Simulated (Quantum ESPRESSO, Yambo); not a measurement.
# Sb (buckled honeycomb monolayer): G0W0 with and without spin-orbit coupling, part 2 of 2

Wanted: the effect of spin-orbit coupling on the quasiparticle gap of Sb (buckled honeycomb monolayer).

Quantum ESPRESSO 7.5 and Yambo 5.3.0; PBE and many-body steps on it, plane waves. Known limits of the many-body steps: not at the basis limit; no spin-orbit coupling in some runs.

So far. Step 4 (Scalar-relativistic): The gap on the mesh goes from 1.31 eV to 2.11 eV, a correction of +0.80 eV. Step 5 (Empty states on the mesh, 6×6×1 mesh, 270 bands): On this mesh the gap is 1.041 eV.

### 6. Conversion and set-up

This step: Yambo 5.3.0; conversion and set-up on PBE with spin-orbit coupling, plane waves, norm-conserving pseudopotentials.

The run is started by

```
$ (cd o/x.save; p2y > p2y.log; mv SAVE ../..); yambo > setup.log
```

Output:

```text
 Yambo, version 5.3.0

 [02] CORE Variables Setup
 =========================

  [02.01] Unit cells
  ==================

  Cell kind             :  HCP
  Atoms in the cell     :  Sb
  number of Sb atoms    :  2

  List of atomic masses
  Mass of Sb    :  121.7600

  List of atomic coordinates    : [cc]
  Sb1       : -0.51595E-09   4.5029       11.683      order 1
  Sb2       :   3.89966   2.25147  14.77352  order 2

  Alat factors          :   7.79933   6.75441  26.45617 [a.u.]
  Direct lattice volume :   1393.71    [a.u.]
  Direct lattice vectors:  A[ 1 ]  A[ 2 ]  A[ 3 ]
[...]
BZ  Q-points                                      :   36

 K/Q-points units:
 rlu = crystal or reduced units; cc = cartesian coordinates; iku = interal k-units

 Q [1]          [rlu]:  0.000000  0.000000  0.000000
 Q [2]          [rlu]: -0.42332E-17  0.16667       0.0000
 Q [3]          [rlu]: -0.84664E-17  0.33333       0.0000
 Q [4]          [rlu]:  0.12700E-16 -0.50000       0.0000
 Q [5]          [rlu]:  0.166667  0.166667  0.000000
 Q [6]          [rlu]:  0.166667  0.333333  0.000000
 Q [7]          [rlu]:  0.333333  0.333333  0.000000

  [03.01] X indexes
  =================

   [03.01.01] Sigma indexes
   ========================

 [06] Game Over & Game summary
```

### 7. With spin-orbit coupling

This step: G0W0 on PBE with spin-orbit coupling, plane waves, norm-conserving pseudopotentials.

File gw3.in:

```
HF_and_locXC
gw0
dyson
ppa
em1d
rim_cut
rim_w
RandQpts= 3000000
RandGvec= 100 RL
CUTGeo= "slab z"
RandGvecW= 9 RL
EXXRLvcs= 88 Ry
VXCRLvcs= 352 Ry
Chimod= "HARTREE"
% BndsRnXp
 1 | 270 |
%
NGsBlkXp= 8 Ry
% LongDrXp
 1 | 1 | 0 |
%
% GbndRnge
 1 | 270 |
%
DysSolver= "n"
ExtendOut
PPAPntXp= 27.21138 eV
% QPkrange
 1 | 1 | 43 | 50 |
 3 | 3 | 43 | 50 |
%
```

The run is started by

```
$ OMP_NUM_THREADS=1 mpirun -n 4 yambo -F gw3.in -J gw3 -C gw3 > gw3.log
```

Output:

```text
 Yambo, version 5.3.0

 [02] CORE Variables Setup
 =========================

  [... cell, symmetries and grids as in the set-up ...]

  [02.05] Energies & Occupations
  ==============================

  [X] === General ===
  [X] Electronic Temperature                        :  0.000000  0.000000 [eV K]
  [X] Bosonic    Temperature                        :  0.000000  0.000000 [eV K]
  [X] Finite Temperature mode                       : no
  [X] El. density                                   :  0.22273E+24 [cm-3]
  [X] Fermi Level                                   :  0.180143 [eV]

  [X] === Gaps and Widths ===
  [X] Conduction Band Min                           :  1.040921 [eV]
  [X] Valence Band Max                              :  0.000000 [eV]
  [X] Filled Bands                                  :   46
  [X] Empty Bands                                   :   47  270
  [X] Direct Gap                                    :  1.248717 [eV]
  [X] Direct Gap localized at k                     :  1
  [X] Indirect Gap                                  :  1.040921 [eV]
  [X] Indirect Gap between kpts                     :  1  3
  [X] Last valence band width                       :  1.957794 [eV]
  [X] 1st conduction band width                     :  0.872753 [eV]

 [03] Transferred momenta grid and indexing
 ==========================================

 IBZ Q-points                                      :   7
 BZ  Q-points                                      :   36

 K/Q-points units:
 rlu = crystal or reduced units; cc = cartesian coordinates; iku = interal k-units

 Q [1]          [rlu]:  0.000000  0.000000  0.000000
 Q [2]          [rlu]: -0.42332E-17  0.16667       0.0000
 Q [3]          [rlu]: -0.84664E-17  0.33333       0.0000
[...]
< -Wc [Q = 1] > 0.359341E-1 0.600708E-4 * < -Wc [Q = 2] > 0.005636 0.005485
   < -Wc [Q = 3] > 0.001114 0.001094 * < -Wc [Q = 4] > 0.381128E-3 0.376931E-3
   < -Wc [Q = 5] > 0.001613 0.001582 * < -Wc [Q = 6] > 0.544489E-3 0.539198E-3
   < -Wc [Q = 7] > 0.256644E-3 0.254999E-3

  Comparison between head Wc = W - v averages: < Wc > [au] RIM-W/RIM

   < -Wc [G = 1,G`=0] > 0.359341E-1 0.600708E-4 * < -Wc [G = 2,G`=0] >-0.001575 0.000000
   < -Wc [G = 3,G`=0] >-0.001575 0.000000 * < -Wc [G = 4,G`=0] > 0.195879E-4  0.00000
   < -Wc [G = 5,G`=0] > 0.195742E-4  0.00000 * < -Wc [G = 6,G`=0] > 0.693510E-4  0.00000
   < -Wc [G = 7,G`=0] > 0.693668E-4  0.00000 * < -Wc [G = 8,G`=0] >-0.474271E-5  0.00000
   < -Wc [G = 9,G`=0] >-0.521167E-5  0.00000 * < -Wc [G = 10,G`=0] >-0.472993E-5  0.00000
   < -Wc [G = 11,G`=0] >-0.492062E-5  0.00000 * < -Wc [G = 12,G`=0] >-0.517922E-5  0.00000
   < -Wc [G = 13,G`=0] >-0.489904E-5  0.00000

 [10] G0W0 (W PPA)
 =================

 [  GW  ] Bands range     :    1  270
 [GW/PPA] G damping       :  0.100000 [eV]

 QP @ state[ 1 ] K range:  1  1
 QP @ state[ 1 ] b range:   43   50
 QP @ state[ 2 ] K range:  3  3
 QP @ state[ 2 ] b range:   43   50

  Sc/G bands                                       :    1  270
  Sc/G damping                                     :  0.100000 ev
  Sc bands terminator                              : no
  Sx RL components                                 :  19465

  QP @ state[ 1 ] K range                          :  1  1
  QP @ state[ 1 ] b range                          :   43   50
  QP @ state[ 2 ] K range                          :  3  3
  QP @ state[ 2 ] b range                          :   43   50
  GF energies kind                                 : Perdew, Burke & Ernzerhof(X)+Perdew, Burke & Ernzerhof(C)
  GF WF`s kind                                     : Perdew, Burke & Ernzerhof(X)+Perdew, Burke & Ernzerhof(C)
  Xs energies kind                                 : Perdew, Burke & Ernzerhof(X)+Perdew, Burke & Ernzerhof(C)
  Xs WF`s kind                                     : Perdew, Burke & Ernzerhof(X)+Perdew, Burke & Ernzerhof(C)

 [14] Game Over & Game summary
```

This step gave:

```yaml
g0w0_gap_on_the_points_computed: 1.794 eV
starting_gap_on_the_mesh: 1.041 eV
k_of_the_valence_top: 0, 0, 0
k_of_the_conduction_bottom: 0, 0.3333, 0
least_direct_g0w0_gap_on_the_computed_points: 2.244 eV
z_at_the_valence_top: 0.7279
z_at_the_conduction_bottom: 0.7308
```

Against G0W0 in Yambo (6×6×1 mesh, 135 bands, screening to 108.8 eV, Godby-Needs plasmon pole), the gap moves by −0.320 eV.

### 8. The runs together

| run | mesh | bands | screening cutoff (eV) | DFT gap (eV) | gap on the mesh (eV) | direct (eV) |
| --- | --- | --- | --- | --- | --- | --- |
| scalar-relativistic | 6×6×1 | 135 | 108.8 | 1.314 | 2.114 | 2.615 |
| with spin-orbit coupling | 6×6×1 | 270 | 108.8 | 1.041 | 1.794 | 2.244 |

### 9. Outcome

```
scalar-relativistic      : 2.114 eV
with spin-orbit coupling : 1.794 eV
known limits             : not at the basis limit; no spin-orbit coupling in some runs
```

**Reading.** With spin-orbit coupling: −0.320 eV against scalar-relativistic, −0.273 eV of it in the start. Against experiment, by with spin-orbit coupling: the direct gap of 2.24 eV lies +0.03 eV from the measured 2.21 eV (exciton, 2020). An exciton line or allowed optical edge lies below the quasiparticle gap by the binding energy; a forbidden edge can push the onset above it. The computed sheet is free-standing; a substrate or cover screens it further and lowers both gap and binding, while the exciton line moves little. These are gaps on the mesh, at modest bands and cutoff. The calculation has static nuclei and no excitons; a measured gap holds zero-point and thermal motion, which mostly lowers it. Bands and cutoff are finite, so the gap is not at the basis limit. The miss can reach some tenths of an eV and take either sign; the mesh is an error of its own. In the G0W0 runs levels were corrected at 2 k points alone, so a gap called «on the mesh» is the least over those, and an edge elsewhere would be missed.

[Paths, hosts, dates, memory and timing lines, banners, echoed tables and standing remarks are left out of the program output.]

[Logs are printed without paths, hosts, clocks, repeated set-up lines and the standing remarks that a program may print on its own settings, such as how far it seeks lower states.]

[Runs of the session that timed out or met a known fault of the program may be left out.]

[Hosts, paths, dates, database ids (printed as entryN), source tags and the programs' standing remarks are cut or masked in the printed files.]
